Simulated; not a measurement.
# Interface layers in Zr/WSe2/Zr, part 6 of 6

Aim: how does a layer inserted at one face change the conductance of Zr/WSe2/Zr? Both electrodes are Zr hcp(0001); the barrier is WSe2 3R layers (two layers in the relaxed core). In the first transport cell, after relaxation, the nearest pair of electrode and barrier is Zr–Se at 2.79 Å, along the normal, at the lower face and Zr–Se at 2.79 Å, along the normal, at the upper one. Added layers are forced onto the same net, whatever their own spacing. All share a net of side 3.3 Å, which strains the lower electrode by +2.2 % and the barrier by +0.0 %, against typed lattice constants near PBE's. The first steps treat the bulk electrodes alone.

PBE+D3(BJ) DFT, plane waves, PAW files (the session's first sound run).

So far, transmission at the Fermi level (a spin, zone mean): step 4 (transmission over a wide range of energy, inserted clean, atomic planes in the …) 0.00836; step 5 (conductance, inserted clean, atomic planes in the barrier 6) 0.0109; step 7 (T(E) of the junction, inserted 1 monolayer of Cu at the left face, gap between …) 0.00118; step 8 (conductance, inserted 1 monolayer of Cu at the left face, gap between the …) 0.00149. Also channels of the lower lead: step 4 0.694; step 5 0.631.

**9. Relaxing the interfaces, 15 atoms, inserted 1 monolayer of Al at the left face**

This step: PBE+D3(BJ) DFT, plane waves, PAW files.

System of this step: Zr/1 monolayer of Al/WSe2/Zr. The cell holds 15 atoms: 8 Zr, 1 Al, 4 Se and 2 W. Its edges and angles: a = 3.300 Å, b = 3.300 Å, c = 49.265 Å, α = 90.0°, β = 90.0°, γ = 120.0°. Vacuum lies along c.

The new interface needs a relaxation of its own, since bond lengths at the faces set the dipole and the overlap. A short slab in vacuum serves: only the barrier and the layers next to it are taken over, and later cells can add or drop layers in the barrier's middle. The dipole correction removes the field that unlike faces would set up across the vacuum. Dispersion is added because the sheets are held by van der Waals forces.

The input, input.yaml:

```yaml
crystal:
  lattice:
    - [3.3, 0.0, 0.0]
    - [-1.65, 2.8578838325, 0.0]
    - [0.0, 0.0, 49.2649664748]
  atoms:
    - { symbol: Zr, position: [0.33333333, 0.66666667, 0.1623872007] }
    - { symbol: Zr, position: [0.0, 0.0, 0.2140625598] }
    - { symbol: Zr, position: [0.33333333, 0.66666667, 0.2657379188] }
    - { symbol: Zr, position: [0.0, 0.0, 0.3174132778] }
    - { symbol: Al, position: [0.33333333, 0.66666667, 0.3647137768] }
    - { symbol: Se, position: [0.33333333, 0.66666667, 0.423579137] }
    - { symbol: W, position: [0.0, 0.0, 0.4576804492] }
    - { symbol: Se, position: [0.33333333, 0.66666667, 0.4917817613] }
    - { symbol: Se, position: [0.0, 0.0, 0.5555187376] }
    - { symbol: W, position: [0.66666667, 0.33333333, 0.5896200498] }
    - { symbol: Se, position: [0.0, 0.0, 0.6237213619] }
    - { symbol: Zr, position: [0.0, 0.0, 0.6825867222] }
    - { symbol: Zr, position: [0.33333333, 0.66666667, 0.7342620812] }
    - { symbol: Zr, position: [0.0, 0.0, 0.7859374402] }
    - { symbol: Zr, position: [0.33333333, 0.66666667, 0.8376127993] }
kpoints:
  mp_grid: { grid: [8, 8, 1] }
scf:
  occupations: { method: fermi_dirac, width: 0.1 }
  max_iter: 150
hamiltonian:
  xc: pbe
  dispersion: d3bj
efield:
  axis: 3
  dipole_correction: true
relax:
  f_tol: 0.04
  max_steps: 60
output:
  forces: true
```

Command:

```
> dft run input.yaml --threads 4 --pin off --max-ram 12288MiB --backend cpu --events-out ev --progress --plain --runs-dir out
```

Numbers of over 12 decimals in the logs are rounded to 6 here.

The log of the run:

```text
[...]
Crystal: 15 atoms, lattice volume = 464.619 Å³
Basis set: ecut = 420 eV, 9225 PW (Γ), exchange–correlation on 48×48×720 points (8 copies of the dense FFT grid, shifted against one another)
Bands: 115, of which v1, the nominal top of the filled ones, is band 96 counted from 1 (95 counted from 0)
Symmetry: 6 space group operations
[...]
- { symbol: W, position: [0.666667, 0.333333, 0.585803] }
    - { symbol: Se, position: [9.8686491399473e-18, 4.4408921026365286e-17, 0.620463] }
    - { symbol: Zr, position: [9.8686491399473e-18, 4.4408921026365286e-17, 0.676997] }
    - { symbol: Zr, position: [0.333333, 0.666667, 0.726516] }
    - { symbol: Zr, position: [9.8686491399473e-18, 4.4408921026365286e-17, 0.778928] }
    - { symbol: Zr, position: [0.333333, 0.666667, 0.827035] }
[key lines of the parts left out:]
SCF converged after 4 iterations
Free energy (F): -76661.563062 eV
Fermi energy:    8.366121 eV
Dipole field:    D = 0.000004 V/Å  (p = 0.000011 e·Å, saw-weighted, corrected)
Work function:   Φ+ = 4.0951 eV   Φ− = 4.0954 eV
```

Run time: 98 s. Hardware: 4 threads of Arm Neoverse V2, shared host; peak memory 1.5 GiB; 6.4 min of CPU time.

Relaxation path:

```
step  energy less that of the first step (eV)  largest force component (eV/Å)
   1                                   0.0000                          0.6356
   2                                  -0.1739                          0.4551
   3                                  -0.2625                          0.2214
   4                                  -0.2931                          0.0394
   5                                  -0.2931                          0.0394
   6                                  -0.2997                          0.1024
   7                                  -0.3017                          0.0676
   8                                  -0.3037                          0.0097
   9                                  -0.3037                          0.0097
```

Forces are held to the 6 operations that the run works with; a distortion that breaks them can't arise in this run.

The atoms that moved most (Å):

```
atom     dx     dy      dz  length
 Zr1  0.000  0.000   0.625   0.625
Zr15  0.000  0.000  -0.521   0.521
 Zr3  0.000  0.000   0.461   0.461
 Zr2  0.000  0.000   0.453   0.453
 Zr4  0.000  0.000   0.404   0.404
Zr13  0.000  0.000  -0.382   0.382
Zr14  0.000  0.000  -0.345   0.345
Zr12  0.000  0.000  -0.275   0.275
```

The largest force component on a free atom ends at 0.0097 eV/Å. At one or more of this run's solves the program warned of density in the dipole ramp over its bound, where dipole, forces and levels can be off.

**10. Transmission over a wide range of energy, inserted 1 monolayer of Al at the left face, gap between the electrodes 17.31 Å**

This step: PBE DFT, plane waves, PAW files; ballistic transmission by layer matching between semi-infinite leads.

System of this step: Zr/1 monolayer of Al/WSe2/Zr. The cell holds 29 atoms: 22 Zr, 1 Al, 4 Se and 2 W. Cell: a = 3.300 Å, b = 3.300 Å, c = 81.034 Å, α = 90.0°, β = 90.0°, γ = 120.0°. Regions: left electrode, 11 atoms (11 Zr); barrier, 7 atoms (1 Al, 4 Se and 2 W); right electrode, 11 atoms (11 Zr). Vacuum lies along c.

A wide window again for the changed junction, to set beside the clean one.

The input, input.yaml:

```yaml
crystal:
  lattice:
    - [3.3, 0.0, 0.0]
    - [-1.65, 2.8578838325, 0.0]
    - [0.0, 0.0, 81.034045319]
  atoms:
    - { symbol: Zr, position: [0.0, 0.0, 0.086383445] }
    - { symbol: Zr, position: [0.33333333, 0.66666667, 0.1170938302] }
    - { symbol: Zr, position: [0.0, 0.0, 0.1478042154] }
    - { symbol: Zr, position: [0.33333333, 0.66666667, 0.1785146006] }
    - { symbol: Zr, position: [0.0, 0.0, 0.2092249858] }
    - { symbol: Zr, position: [0.33333333, 0.66666667, 0.239935371] }
    - { symbol: Zr, position: [0.0, 0.0, 0.2706457561] }
    - { symbol: Zr, position: [0.33333333, 0.66666667, 0.3013561413] }
    - { symbol: Zr, position: [0.0, 0.0, 0.3320665265] }
    - { symbol: Zr, position: [0.33333333, 0.66666667, 0.3627769117] }
    - { symbol: Zr, position: [0.0, 0.0, 0.3934944054] }
    - { symbol: Al, position: [0.33333333, 0.66666667, 0.4204356892] }
    - { symbol: Se, position: [0.33333333, 0.66666667, 0.4523144019] }
    - { symbol: W, position: [0.0, 0.0, 0.473248935] }
    - { symbol: Se, position: [0.33333333, 0.66666667, 0.4939433843] }
    - { symbol: Se, position: [0.0, 0.0, 0.5310574509] }
    - { symbol: W, position: [0.66666667, 0.33333333, 0.5516762382] }
    - { symbol: Se, position: [0.0, 0.0, 0.5727478808] }
    - { symbol: Zr, position: [0.0, 0.0, 0.6071175021] }
    - { symbol: Zr, position: [0.33333333, 0.66666667, 0.6372230883] }
    - { symbol: Zr, position: [0.0, 0.0, 0.6679334735] }
    - { symbol: Zr, position: [0.33333333, 0.66666667, 0.6986438587] }
    - { symbol: Zr, position: [0.0, 0.0, 0.7293542439] }
    - { symbol: Zr, position: [0.33333333, 0.66666667, 0.760064629] }
    - { symbol: Zr, position: [0.0, 0.0, 0.7907750142] }
    - { symbol: Zr, position: [0.33333333, 0.66666667, 0.8214853994] }
    - { symbol: Zr, position: [0.0, 0.0, 0.8521957846] }
    - { symbol: Zr, position: [0.33333333, 0.66666667, 0.8829061698] }
    - { symbol: Zr, position: [0.0, 0.0, 0.913616555] }
kpoints:
  mp_grid: { grid: [12, 12, 1] }
scf:
  occupations: { method: fermi_dirac, width: 0.1 }
  max_iter: 150
hamiltonian:
  xc: pbe
output:
  transmission:
    kmesh: [12, 12]
    e_range: [-2.5, 2.5]
    de: 0.1
    leads: [[4, 6], [23, 25]]
  dos: { projected: true, e_range: [-6, 5], de: 0.05 }
  write_potential: true
  write_density: true
  volumetric_format: npy
```

The log of the run:

```text
[...]
Crystal: 29 atoms, lattice volume = 764.233 Å³
Basis set: ecut = 420 eV, 15199 PW (Γ)
Bands: 216, of which v1, the nominal top of the filled ones, is band 180 counted from 1 (179 counted from 0)
Symmetry: 6 space group operations
[...]
k-points: 19 of 144 (time reversal used)
[...]
--- Transmission ---
  basis      : 85 plane waves across, 78 finite elements along
  points     : 19, standing for a mesh of 12 x 12
[...]
channels       : 6.944444e-1 a spin
[...]
slowest decay  : 0.0775 /Å at (0.2500, 0.1667)
[...]
channels       : 6.944444e-1 a spin
[...]
slowest decay  : 0.0775 /Å at (0.2500, 0.1667)
  junction   : crystal 0 to crystal 1, 19.99 to 58.56 Å
    transmission   : 3.675225e-3 a spin
[...]
[key lines of the parts left out:]
SCF converged after 12 iterations
Free energy (F): -135228.432697 eV
Fermi energy:    11.194572 eV
```

Run time: 5.2 min. Hardware: 4 threads; peak memory 5.4 GiB.

At the Fermi level the transmission is 0.0037, as a zone mean for one spin on this coarse mesh. In the worse lead the potential repeats within 31 meV, which the program flags as too much for a lead, so G carries that doubt.

**11. Conductance on a fine mesh, inserted 1 monolayer of Al at the left face, gap between the electrodes 17.31 Å**

The conductance of the changed junction, on the mesh and energies of the first conductance run.

input.yaml, as its differences from that of step 10:

```diff
@@ -44,9 +44,5 @@
   transmission:
-    kmesh: [12, 12]
-    e_range: [-2.5, 2.5]
-    de: 0.1
+    kmesh: [30, 30]
+    e_range: [-0.26, 0.27]
+    de: 0.0375
     leads: [[4, 6], [23, 25]]
-  dos: { projected: true, e_range: [-6, 5], de: 0.05 }
-  write_potential: true
-  write_density: true
-  volumetric_format: npy
```

The log of the run:

```text
[...]
Crystal: 29 atoms, lattice volume = 764.233 Å³
Basis set: ecut = 420 eV, 15199 PW (Γ)
Bands: 216, of which v1, the nominal top of the filled ones, is band 180 counted from 1 (179 counted from 0)
Symmetry: 6 space group operations
[...]
k-points: 19 of 144 (time reversal used)
[...]
channels       : 6.044444e-1 a spin
[...]
slowest decay  : 0.0131 /Å at (0.2333, 0.2000)
[...]
filled         : 50.6 meV under the level at which it is neutral
    channels       : 6.044444e-1 a spin
[...]
slowest decay  : 0.0127 /Å at (0.2333, 0.2000)
  junction   : crystal 0 to crystal 1, 19.99 to 58.56 Å
    transmission   : 2.040108e-3 a spin
[...]
resistance     : 4.8689e-1 Ω µm² beyond half of each lead's own
[key lines of the parts left out:]
SCF converged after 12 iterations
Free energy (F): -135228.432697 eV
Fermi energy:    11.194572 eV
```

Elapsed: 8 min, on 4 threads; peak memory 4.6 GiB; 24 min of CPU time.

One spin. Table of transmission, zone mean by energy, zero at the Fermi level:

```
energy (eV)  transmission, zone mean
     -0.260                  0.00195
     -0.223                  0.00281
     -0.185                  0.00282
     -0.147                  0.00101
     -0.110                   7.9e-4
     -0.072                  0.00127
     -0.035                  0.00183
      0.003                  0.00204
      0.040                  0.00270
      0.077                  0.00373
      0.115                  0.00510
      0.152                  0.00939
      0.190                   0.0129
      0.228                   0.0213
      0.265                   0.0315
```

G = 2.0e12 S/m² (1/G = 0.489 Ω µm²), 0.21 times the clean junction, a change inside the error estimates. Apart from band edges and resonances, the largest error estimate is 74 %, from the leads' potential steps. For edges and narrow resonances that could lie between the energies solved the program puts 145 %, while dropping every other energy moves G by 1.8 %. In the worse lead the potential repeats within 31 meV, which the program flags as too much for a lead, so G carries that doubt.

**12. The runs side by side**

This step: Conductance with and without an inserted layer.

No new run: the results side by side.

Ladder, by row:

```
                             level        run  G (S/m²)  resistance beyond half of each lead's own (Ω µm²)  core seconds
                             clean  converged   9.76e12                                             0.1006          1488
1 monolayer of Cu at the left face  converged         -                                                  -          1621
1 monolayer of Al at the left face  converged   2.05e12                                             0.4869          1467
```

**13. The same cell, other settings**

This step: PBE DFT, plane waves, PAW files; ballistic transmission by layer matching between semi-infinite leads; changed: output.transmission.e_range = [1, -1].

System of this step: Zr/WSe2/Zr. The cell holds 28 atoms: 22 Zr, 4 Se and 2 W. Cell: a = 3.300 Å, b = 3.300 Å, c = 78.985 Å, α = 90.0°, β = 90.0°, γ = 120.0°. Regions: left electrode, 11 atoms (11 Zr); barrier, 6 atoms (4 Se and 2 W); right electrode, 11 atoms (11 Zr). Vacuum lies along c.

This run repeats an earlier one, its twin (the spectrum run, 6 atomic planes between the electrodes, clean), with one setting changed (output.transmission.e_range; files written aside). The setting was drawn as a possible misstep, on purpose. Where the input is shown as a difference, that is against the step before, not the twin.

The input, input.yaml:

```yaml
crystal:
  lattice:
    - [3.3, 0.0, 0.0]
    - [-1.65, 2.8578838325, 0.0]
    - [0.0, 0.0, 78.9854917698]
  atoms:
    - { symbol: Zr, position: [0.0, 0.0, 0.0886238706] }
    - { symbol: Zr, position: [0.33333333, 0.66666667, 0.1201307548] }
    - { symbol: Zr, position: [0.0, 0.0, 0.151637639] }
    - { symbol: Zr, position: [0.33333333, 0.66666667, 0.1831445233] }
    - { symbol: Zr, position: [0.0, 0.0, 0.2146514075] }
    - { symbol: Zr, position: [0.33333333, 0.66666667, 0.2461582917] }
    - { symbol: Zr, position: [0.0, 0.0, 0.2776651759] }
    - { symbol: Zr, position: [0.33333333, 0.66666667, 0.3091720602] }
    - { symbol: Zr, position: [0.0, 0.0, 0.3406789444] }
    - { symbol: Zr, position: [0.33333333, 0.66666667, 0.3721858286] }
    - { symbol: Zr, position: [0.0, 0.0, 0.4030904364] }
    - { symbol: Se, position: [0.0, 0.0, 0.4383685163] }
    - { symbol: W, position: [0.66666667, 0.33333333, 0.4599519337] }
    - { symbol: Se, position: [0.0, 0.0, 0.4811261647] }
    - { symbol: Se, position: [0.66666667, 0.33333333, 0.5188938756] }
    - { symbol: W, position: [0.33333333, 0.66666667, 0.5400527592] }
    - { symbol: Se, position: [0.66666667, 0.33333333, 0.5616409418] }
    - { symbol: Zr, position: [0.66666667, 0.33333333, 0.596910975] }
    - { symbol: Zr, position: [0.0, 0.0, 0.6278141714] }
    - { symbol: Zr, position: [0.66666667, 0.33333333, 0.6593210556] }
    - { symbol: Zr, position: [0.0, 0.0, 0.6908279398] }
    - { symbol: Zr, position: [0.66666667, 0.33333333, 0.7223348241] }
    - { symbol: Zr, position: [0.0, 0.0, 0.7538417083] }
    - { symbol: Zr, position: [0.66666667, 0.33333333, 0.7853485925] }
    - { symbol: Zr, position: [0.0, 0.0, 0.8168554767] }
    - { symbol: Zr, position: [0.66666667, 0.33333333, 0.848362361] }
    - { symbol: Zr, position: [0.0, 0.0, 0.8798692452] }
    - { symbol: Zr, position: [0.66666667, 0.33333333, 0.9113761294] }
kpoints:
  mp_grid: { grid: [12, 12, 1] }
scf:
  occupations: { method: fermi_dirac, width: 0.1 }
  max_iter: 150
hamiltonian:
  xc: pbe
output:
  transmission:
    kmesh: [12, 12]
    e_range: [1, -1]
    de: 0.1
    leads: [[4, 6], [22, 24]]
  dos: { projected: true, e_range: [-6, 5], de: 0.05 }
  write_potential: true
  write_density: true
  volumetric_format: npy
```

The log of the run:

```text
Error: invalid value for `output.transmission.e_range`: [1, -1] eV must be finite with min < max
```

The job ended after 0.05 s (4 threads; peak memory 0.09 GiB).

The input was rejected at the start.

The program's message: “Error: invalid value for `output.transmission.e_range`: [1, -1] eV must be finite with min < max”

The change that led to it: output.transmission.e_range = [1, -1].

**14. Outcome**

```json
{
  "conductance, clean": "9.8e12 S/m²",
  "conductance, 1 monolayer of Al at the left face": "2.0e12 S/m²"
}
```

What this shows: With 1 monolayer of Al at the left face the conductance is 0.21 times that of the clean junction, a change inside the error estimates. For band edges and narrow resonances between the energies solved the program's estimate reaches 145 %, so such features can't be ruled out. The program's largest other error estimate on these conductances is 663 %, from the leads' potential steps, in the run that gave 9.8e12 S/m², so that value may be off by a large factor, and what is derived from it shares the doubt. In 2 of these 2 runs a lead's potential steps by more than 25 meV, which the program flags as too much. No spin-orbit coupling, phonons, disorder or image charges enter; the interfaces are ordered, one cell wide and lattice-matched by strain. Semilocal gaps are too small, which can bring a band edge of the barrier nearer to the Fermi level than it is.

[Logs are printed without paths, hosts, clocks, repeated set-up lines and the standing remarks that a program may print on its own settings, such as how far it seeks lower states.]

[Hosts, paths, dates, database ids (printed as entryN), source tags and the programs' standing remarks are cut or masked in the printed files.]
